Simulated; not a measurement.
# The stack of 2H-WSSe under Zr2CCl2 MXene, shifted by two thirds of the diagonal between two gates, part 3 of 3

Aim: screening and gap of the neutral stack of 2H-WSSe under Zr2CCl2 MXene, shifted by two thirds of the diagonal between oppositely charged gates.

Plane-wave DFT, r2SCAN-D4, built-in PAW (the session's first sound run).

So far. Step 5 (Gated layer, displacement field 1.09 V/nm): There is no gap.

### Step 6. Gated layer, displacement field 2.17 V/nm

input.yaml reads:

```yaml
crystal:
  lattice:
    - [3.355335008, 0.0, 0.0]
    - [-1.677667504, 2.9058053551, 0.0]
    - [0.0, 0.0, 55.1691523784]
  atoms:
    - { symbol: Se, position: [0.3333333333, 0.6666666667, 0.3878979299] }
    - { symbol: W, position: [0.0, 0.0, 0.4179082194] }
    - { symbol: S, position: [0.3333333333, 0.6666666667, 0.444856842] }
    - { symbol: Cl, position: [0.0, 0.0, 0.5024985921] }
    - { symbol: Zr, position: [0.3333333333, 0.6666666667, 0.5352213589] }
    - { symbol: C, position: [0.6666666667, 0.3333333333, 0.557247023] }
    - { symbol: Zr, position: [0.0, 0.0, 0.579236097] }
    - { symbol: Cl, position: [0.3333333333, 0.6666666667, 0.6121020701] }
  periodic: [true, true, false]
  symmetry: { detect: true }
kpoints:
  mp_grid: { grid: [24, 24, 1] }
  band_path:
    path: [[0, 0, 0], [0.5, 0, 0], [0.33333333, 0.33333333, 0], [0, 0, 0]]
    npoints: 16
hamiltonian:
  xc: r2scan
  dispersion: d4
scf:
  occupations: { method: fermi_dirac, width: 0.02585 }
  convergence: { dr2_threshold: 1.0e-10 }
output:
  forces: true
  eigenvalues: true
  dos: { projected: true, e_range: [-3, 3], de: 0.01 }
  write_potential: true
  write_density: true
  volumetric_format: npy
  elf: true
external_charges:
  - { charge: 0, barrier: 10, axis: 3, height: 37.269, sigma: 0.25 }
  - { charge: -0.0117, axis: 3, height: 38.769, sigma: 0.5 }
  - { charge: 0, barrier: 10, axis: 3, height: 17.9, sigma: 0.25 }
  - { charge: 0.0117, axis: 3, height: 16.4, sigma: 0.5 }
```

Run with:

```bash
$ dft run input.yaml --threads 4 --pin off --max-ram 12288MiB --backend cpu --events-out ev --progress --plain --runs-dir out
```

Numbers of over 12 decimals in the logs are rounded to 6 here.

The log of the run:

```text
[...]
Crystal: 8 atoms, lattice volume = 537.897 Å³
Basis set: ecut = 500 eV, 13545 PW (Γ), exchange–correlation on 100×100×1620 points (64 copies of the dense FFT grid, shifted against one another)
Bands: 47, of which v1, the nominal top of the filled ones, is band 39 counted from 1 (38 counted from 0)
Symmetry: 6 space group operations
[...]
k-points: 61 of 576 (time reversal used)
[...]
--- Band table (eV; the first three rows and the last of 61) ---
  k-point 0: bands = [... 35 lower, -7.1122, -7.1122, -5.1880, -4.0428, -4.0428, -3.8324, -2.7055, -2.7055, ... 4 higher]
  k-point 1: bands = [... 35 lower, -7.1334, -7.1102, -5.2144, -4.1064, -4.0026, -3.8132, -2.7403, -2.6566, ... 4 higher]
  k-point 2: bands = [... 35 lower, -7.1890, -6.9846, -5.2984, -4.2963, -3.8853, -3.7437, -2.8385, -2.6350, ... 4 higher]
  k-point 60: bands = [... 35 lower, -7.7348, -7.5761, -5.6262, -4.2167, -3.5982, -3.0820, -3.0803, -2.0748, ... 4 higher]
[key lines of the parts left out:]
SCF converged after 22 iterations
Free energy (F): -27601.468316 eV
Fermi energy:    -4.123764 eV
```

Run time: 4.3 min. Hardware: 4 threads of Arm Neoverse V1, shared host; peak memory 2.9 GiB; 17 min of CPU time.

There is no gap.

### Step 7. Gated layer, displacement field 4.34 V/nm

input.yaml, as its differences from that of step 6:

```diff
@@ -37,4 +37,4 @@
   - { charge: 0, barrier: 10, axis: 3, height: 37.269, sigma: 0.25 }
-  - { charge: -0.0117, axis: 3, height: 38.769, sigma: 0.5 }
+  - { charge: -0.0234, axis: 3, height: 38.769, sigma: 0.5 }
   - { charge: 0, barrier: 10, axis: 3, height: 17.9, sigma: 0.25 }
-  - { charge: 0.0117, axis: 3, height: 16.4, sigma: 0.5 }
+  - { charge: 0.0234, axis: 3, height: 16.4, sigma: 0.5 }
```

The log of the run:

```text
[...]
Crystal: 8 atoms, lattice volume = 537.897 Å³
Basis set: ecut = 500 eV, 13545 PW (Γ), exchange–correlation on 100×100×1620 points (64 copies of the dense FFT grid, shifted against one another)
Bands: 47, of which v1, the nominal top of the filled ones, is band 39 counted from 1 (38 counted from 0)
Symmetry: 6 space group operations
[...]
k-points: 61 of 576 (time reversal used)
[...]
--- Band table (eV; the first three rows and the last of 61) ---
  k-point 0: bands = [... 35 lower, -7.1396, -7.1396, -5.2618, -4.0799, -4.0799, -3.8655, -2.7776, -2.7776, ... 4 higher]
  k-point 1: bands = [... 35 lower, -7.1842, -7.1611, -5.2878, -4.1433, -4.0397, -3.8463, -2.8137, -2.7283, ... 4 higher]
  k-point 2: bands = [... 35 lower, -7.2177, -7.0739, -5.3711, -4.3327, -3.9223, -3.7767, -2.9184, -2.7100, ... 4 higher]
  k-point 60: bands = [... 35 lower, -7.8168, -7.6144, -5.6987, -4.2865, -3.6295, -3.1206, -3.1128, -2.1531, ... 4 higher]
[key lines of the parts left out:]
SCF converged after 19 iterations
Free energy (F): -27601.435760 eV
Fermi energy:    -4.166970 eV
```

Elapsed: 3.6 min, on 4 threads; peak memory 2.9 GiB; 14 min of CPU time.

There is no gap.

### Step 8. The series together

This step: plane-wave DFT, r2SCAN-D4, built-in PAW; response to a displacement field between two gates.

The potential behind each gate is read from every run and counted from the uncharged case.

Numbers from this step:

| Property | Result |
| --- | --- |
| electrostatic distance between the gates | 8.509 Å |
| geometric distance between the gates | 22.37 Å |

Electron's potential behind the upper gate less behind the lower, less the value without field. The step of the electron's potential energy between the gates by displacement field D/eps0:

```
displacement field D/eps0 (V/nm)  step of the electron's potential energy between the gates (eV)
                            0.00                                                               0
                            0.54                                                           0.464
                            1.09                                                           0.927
                            2.17                                                            1.85
                            4.34                                                            3.70
```

By hand: 4.34 V/nm over the 22.37 Å between the sheets would give 9.71 V in vacuum; the run has 3.70 V, as over 8.51 Å.

### Step 9. The same run with other settings

This step: plane-wave DFT, r2SCAN-D4, built-in PAW, but for the change named below.

A run with a changed input: it repeats the earlier run at 0.543 V/nm with hamiltonian.xc from r2scan to lda, scf.mixing.preconditioner to kerker_dos and kpoints.mp_grid.grid from [24, 24, 1] to [12, 12, 1].

input.yaml, as its differences from that of step 7:

```diff
@@ -17,3 +17,3 @@
 kpoints:
-  mp_grid: { grid: [24, 24, 1] }
+  mp_grid: { grid: [12, 12, 1] }
   band_path:
@@ -22,3 +22,3 @@
 hamiltonian:
-  xc: r2scan
+  xc: lda
   dispersion: d4
@@ -27,2 +27,3 @@
   convergence: { dr2_threshold: 1.0e-10 }
+  mixing: { preconditioner: kerker_dos }
 output:
@@ -30,3 +31,2 @@
   eigenvalues: true
-  dos: { projected: true, e_range: [-3, 3], de: 0.01 }
   write_potential: true
@@ -34,7 +34,6 @@
   volumetric_format: npy
-  elf: true
 external_charges:
   - { charge: 0, barrier: 10, axis: 3, height: 37.269, sigma: 0.25 }
-  - { charge: -0.0234, axis: 3, height: 38.769, sigma: 0.5 }
+  - { charge: -0.002925, axis: 3, height: 38.769, sigma: 0.5 }
   - { charge: 0, barrier: 10, axis: 3, height: 17.9, sigma: 0.25 }
-  - { charge: 0.0234, axis: 3, height: 16.4, sigma: 0.5 }
+  - { charge: 0.002925, axis: 3, height: 16.4, sigma: 0.5 }
```

The log of the run:

```text
Warning: the engine holds no damping parameters fitted to this dispersion correction and functional, so the run takes those fitted to pbe (hamiltonian.dispersion, under Limitations)
[...]
Crystal: 8 atoms, lattice volume = 537.897 Å³
Basis set: ecut = 420 eV, 10637 PW (Γ)
Bands: 47, of which v1, the nominal top of the filled ones, is band 39 counted from 1 (38 counted from 0)
Symmetry: 6 space group operations
[...]
k-points: 19 of 144 (time reversal used)
[...]
SCF iter   1: F=—  HF=-26886.139679 eV  |F-HF|=—  |Δ(HF+E_count)|=         —  Δρ=4.04e-2  dr2=6.03e1  ethr=3.10e-3  ⟨swp⟩=13.2  Hψ=6095  notcnv=0
[...]
SCF iter  42: F=-26880.831169 eV  HF=-26880.831164 eV  |F-HF|=5.38e-6  |Δ(HF+E_count)|=   1.24e-6  Δρ=6.72e-7  dr2=7.32e-11  ethr=1.00e-12  ⟨swp⟩=26.5  Hψ=9173  notcnv=0
SCF 1 converged in 42 iterations: F = -26880.831169 eV  dr2 = 7.32e-11
[...]
SCF converged after 42 iterations
Free energy (F): -26880.831169 eV
[...]
Internal energy: -26880.828544 eV  (E = F + TS)
E sigma→0 (E₀):  -26880.829857 eV
Entropy (-TS):   -0.002625 eV (-0.328 meV/atom)
Fermi energy:    -4.397220 eV
[...]
--- Forces (eV/Å), atoms and charges each counted from 1 ---
  atom   1  Se     0.00000000    -0.00000000     0.47879376
  atom   2  W      0.00000000     0.00000000     0.08516116
  atom   3  S     -0.00000000    -0.00000000    -0.36389749
  atom   4  Cl     0.00000000     0.00000000     0.38524999
  atom   5  Zr    -0.00000000    -0.00000000     0.05678758
  atom   6  C      0.00000000    -0.00000000    -0.00015598
  atom   7  Zr     0.00000000     0.00000000    -0.05899800
  atom   8  Cl    -0.00000000     0.00000000    -0.58002898
  external charge   1     0.00000000     0.00000000     0.00195854
  external charge   2     0.00000000     0.00000000    -0.00007943
  external charge   3     0.00000000     0.00000000    -0.00674079
  external charge   4     0.00000000     0.00000000     0.00007929
  max |Σ_I F_I| component, the external charges' with the atoms': 1.87e-3 eV/Å
--- Band table (eV; the first three rows and the last of 19) ---
  k-point 0: bands = [... 35 lower, -6.9253, -6.9253, -5.2636, -4.2613, -4.2613, -4.1047, -2.9316, -2.9316, ... 4 higher]
  k-point 1: bands = [... 35 lower, -7.0109, -6.8879, -5.3664, -4.5003, -4.1053, -4.0067, -3.0976, -2.8663, ... 4 higher]
  k-point 2: bands = [... 35 lower, -7.1580, -6.8302, -5.7216, -5.0708, -3.7610, -3.6822, -3.3866, -3.0056, ... 4 higher]
  k-point 18: bands = [... 35 lower, -7.5978, -7.4107, -5.6962, -4.3937, -3.8549, -3.2832, -3.2797, -2.3900, ... 4 higher]
```

The job ended after 62 s (4 threads; peak memory 1.3 GiB).

```
                                                                                quantity  this run  earlier run  difference
potential beyond the upper barrier and gate, less the barrier, from the Fermi level (eV)     4.767        4.424        0.34
```

It moves by +0.344 eV.

The change shows in the results, which are not taken further.

### Step 10. Varying the input: magnetization = {"spin_polarized": true}

Another changed input: it repeats the earlier run at 0.543 V/nm with magnetization to spin_polarized: true.

input.yaml, the sections that differ from step 9:

```yaml
crystal:
  lattice:
    - [3.355335008, 0.0, 0.0]
    - [-1.677667504, 2.9058053551, 0.0]
    - [0.0, 0.0, 55.1691523784]
  atoms:
    - { symbol: Se, position: [0.3333333333, 0.6666666667, 0.3878979299], spin: 1.0 }
    - { symbol: W, position: [0.0, 0.0, 0.4179082194], spin: 3.0 }
    - { symbol: S, position: [0.3333333333, 0.6666666667, 0.444856842], spin: 1.0 }
    - { symbol: Cl, position: [0.0, 0.0, 0.5024985921], spin: 3.0 }
    - { symbol: Zr, position: [0.3333333333, 0.6666666667, 0.5352213589], spin: 2.0 }
    - { symbol: C, position: [0.6666666667, 0.3333333333, 0.557247023], spin: 2.0 }
    - { symbol: Zr, position: [0.0, 0.0, 0.579236097], spin: 1.0 }
    - { symbol: Cl, position: [0.3333333333, 0.6666666667, 0.6121020701], spin: 2.0 }
  periodic: [true, true, false]
  symmetry: { detect: true }
kpoints:
  mp_grid: { grid: [24, 24, 1] }
  band_path:
    path: [[0, 0, 0], [0.5, 0, 0], [0.33333333, 0.33333333, 0], [0, 0, 0]]
    npoints: 16
hamiltonian:
  xc: r2scan
  dispersion: d4
scf:
  occupations: { method: fermi_dirac, width: 0.02585 }
  convergence: { dr2_threshold: 1.0e-10 }
magnetization:
  spin_polarized: true
# output, external_charges: as in step 9
```

The log of the run:

```text
Warning: where an SCF of this run starts from atoms to list the orders of its open shells, Cl (site 3, from 0) starts with 1.00 μB on its 3p shell, in the place of the 3.00 μB that the deck gives it: its open shells can hold no more by Hund's first rule. To start from spheres of the given moment, type scf.initial_density.shell_occupations: []
[...]
Crystal: 8 atoms, lattice volume = 537.897 Å³
Basis set: ecut = 500 eV, 13545 PW (Γ), exchange–correlation on 100×100×1620 points (64 copies of the dense FFT grid, shifted against one another)
Bands: 56, of which v1, the nominal top of the filled ones, is band 39 counted from 1 (38 counted from 0)
Symmetry: 6 space group operations
[...]
k-points: 61 of 576 (time reversal used)
[...]
Starting moments: Σ|m| = 15 μB on 8 of 8 sites
[...]
SCF iter   1: F=—  HF=-27587.568479 eV  |F-HF|=—  |Δ(HF+E_count)|=         —  Δρ=3.00e-2 (↑2.39e-2 ↓3.00e-2)  dr2=3.58e1  dr2_τ=4.04e-1  dr2_m=2.95e0  M=2.325 μB ∫|m|=2.753 μB  β_m=0.37  ethr=3.10e-3  ⟨swp⟩=20.7  Hψ=59107  notcnv=0
[...]
spin=Collinear: LDOS preconditioning applied to the charge; magnetization (m = ρ↑ − ρ↓) channel mixes plain (no charge-response kernel on spin).
SCF iter   2: F=—  HF=-27592.800022 eV  |F-HF|=—  |Δ(HF+E_count)|=    5.23e0  Δρ=2.07e-2 (↑1.77e-2 ↓2.07e-2)  dr2=1.31e1  dr2_τ=1.48e-2  dr2_m=1.52e0  M=1.636 μB ∫|m|=2.276 μB  β_m=0.37  ethr=3.10e-3  ⟨swp⟩=3.5  Hψ=13263  notcnv=0  defer=783  κ⁻¹=1.0e0(r=1)
[...]
SCF iter  22: F=-27601.479498 eV  HF=-27601.479498 eV  |F-HF|=1.02e-9  |Δ(HF+E_count)|=  5.09e-11  Δρ=4.37e-8 (↑4.37e-8 ↓4.10e-8)  dr2=1.04e-11  dr2_τ=4.20e-13  dr2_m=6.55e-12  M=0.000 μB ∫|m|=0.000 μB  ethr=1.00e-12  ⟨swp⟩=27.5  Hψ=68663  notcnv=0
SCF 1 converged in 22 iterations: F = -27601.479498 eV  dr2 = 1.04e-11
[...]
WARN: the starting moments were not kept: the SCF closed with an absolute magnetisation of 1.2e-5 μB, where they sum to 15 μB in size (8 sites). That is at most 0.1 of that sum. Measured as dr2_m measures the in/out step, that magnetisation stands 9.1e-12 eV from none, at or under the dr2_threshold of 1.0e-10 eV: it is no larger than a step whose dr2_m would equal this threshold. The system may hold no moment; this S [...]
[...]
this state was not tested for a lower state beside it, because the mixer in use, unlike msr1, does not test its closes by its own steps (another_mixer; see scf.mixing.algorithm and scf.lower_state_search)
[...]
SCF converged after 22 iterations
Magnetization: 0.0000 μB (39.0000 up, 39.0000 down)
Absolute magnetization: 0.0000 μB (∫|ρ↑−ρ↓|, with the PAW one-centre terms)
[...]
Per-site moments (μB) at R_I (Å): [(-6.06859984382389e-7, 1.051180), (2.0349761572642927e-6, 1.007305), (-4.4409658151489814e-7, 1.007305), (-5.436725762560458e-10, 1.092293), (1.2893467690168081e-6, 0.943293), (-1.3506651967244514e-6, 0.942850), (9.778485527099177e-7, 0.942850), (1.4106948847206967e-7, 1.094518)]
Free energy (F): -27601.479498 eV
[...]
Internal energy: -27601.475855 eV  (E = F + TS)
E sigma→0 (E₀):  -27601.477676 eV
Entropy (-TS):   -0.003643 eV (-0.455 meV/atom)
Fermi energy:    -4.095316 eV
[...]
--- Forces (eV/Å), atoms and charges each counted from 1 ---
  atom   1  Se     0.00000000    -0.00000000     0.01030052
  atom   2  W      0.00000000     0.00000000     0.00084667
  atom   3  S      0.00000000    -0.00000000    -0.00540163
  atom   4  Cl     0.00000000     0.00000000     0.02108554
  atom   5  Zr    -0.00000000    -0.00000000    -0.06821579
  atom   6  C     -0.00000000    -0.00000000     0.00058698
  atom   7  Zr     0.00000000     0.00000000     0.07811798
  atom   8  Cl    -0.00000000    -0.00000000    -0.03306854
  external charge   1     0.00000000     0.00000000     0.00163455
  external charge   2     0.00000000     0.00000000    -0.00007942
  external charge   3     0.00000000     0.00000000    -0.00588998
  external charge   4     0.00000000     0.00000000     0.00007931
  max |Σ_I F_I| component, the external charges' with the atoms': 3.79e-6 eV/Å
--- Band table (eV; the first three rows and the last of 122) ---
  k-point 0 ↑: bands = [... 35 lower, -7.0944, -7.0944, -5.1346, -4.0184, -4.0184, -3.8110, -2.6536, -2.6536, ... 13 higher]
  k-point 1 ↑: bands = [... 35 lower, -7.1154, -7.0509, -5.1612, -4.0822, -3.9782, -3.7918, -2.6874, -2.6050, ... 13 higher]
  k-point 2 ↑: bands = [... 35 lower, -7.1704, -6.9192, -5.2458, -4.2725, -3.8610, -3.7225, -2.7811, -2.5804, ... 13 higher]
  k-point 60 ↓: bands = [... 35 lower, -7.6750, -7.5508, -5.5737, -4.1662, -3.5782, -3.0625, -3.0536, -2.0186, ... 13 higher]
```

Run time: 11 min. Hardware: 4 threads; peak memory 4.3 GiB; 42 min of CPU time.

Numbers from this step:

```
energy at zero smearing                                                             : -27601.4777 eV
potential beyond the upper barrier and gate, less the barrier, from the Fermi level : 4.424 eV
```

Deep bands are left out, so band numbers here count from the lowest band kept and differ from the log's. Electronic bands along the path, in eV, zero at the Fermi level; # counts the bands kept:

```
  point  up #17  up #18  up #19  up #20  down #17  down #18  down #19  down #20
      Γ    0.08    0.08    0.28    1.44      0.08      0.08      0.28      1.44
halfway   -1.43    0.91    1.04    1.07     -1.43      0.91      1.04      1.07
      M   -2.24    0.93    1.31    2.20     -2.24      0.93      1.31      2.20
halfway   -1.21    0.59    1.69    1.82     -1.21      0.59      1.69      1.82
      K   -0.07    0.52    1.03    1.04     -0.07      0.52      1.03      1.04
halfway   -0.84   -0.05    0.69    1.16     -0.84     -0.05      0.69      1.16
      Γ    0.08    0.08    0.28    1.44      0.08      0.08      0.28      1.44
```

Force by atom:

```
atom  x (eV/Å)  y (eV/Å)  z (eV/Å)    size
 Se1    0.0000    0.0000    0.0103  0.0103
  W2    0.0000    0.0000    0.0008  0.0008
  S3    0.0000    0.0000   -0.0054  0.0054
 Cl4    0.0000    0.0000    0.0211  0.0211
 Zr5    0.0000    0.0000   -0.0682  0.0682
  C6    0.0000    0.0000    0.0006  0.0006
 Zr7    0.0000    0.0000    0.0781  0.0781
 Cl8    0.0000    0.0000   -0.0331  0.0331
```

```
                                                                                quantity  this run  earlier run  difference
potential beyond the upper barrier and gate, less the barrier, from the Fermi level (eV)     4.424        4.424           0
```

Nothing in the table moves by 0.01 in its unit. The run took 22 SCF cycles against 14.

Of the bands kept, 4 cross the Fermi level on this path, both spins counted.

### Step 11. Summary of results

```json
{"gap with uncharged gates": "none", "electrostatic distance between the gates": "8.51 Å", "geometric distance between the gates": "22.4 Å", "gap at 4.34 V/nm": "none"}
```

**Reading.** The stack has no gap, with or without a field of 4.3 V/nm. The layers screen the field: the voltage is that of a vacuum gap 13.9 Å narrower than the real distance. The gates are charged sheets behind model barriers, not atoms. Gaps are the smaller of those on the path and on the mesh; band edges between these points would make them smaller still. The main runs have no spin polarisation; a magnetic state could lie lower and would change these results. Spin-orbit coupling is left out, which matters for the bands of elements this heavy. The MXene's terminations sit over the metal atoms of its far layer; the site over carbon or nitrogen, which some compounds prefer, was not run.

[Logs are printed without paths, hosts, clocks, repeated set-up lines and the standing remarks that a program may print on its own settings, such as how far it seeks lower states.]

[Hosts, paths, dates, database ids (printed as entryN), source tags and the programs' standing remarks are cut or masked in the printed files.]

[Maps of the electrostatic potential energy from the program leave out the sawtooth potential of an applied field or a dipole correction, so their vacuum need not be flat; planar profiles and work functions include it.]
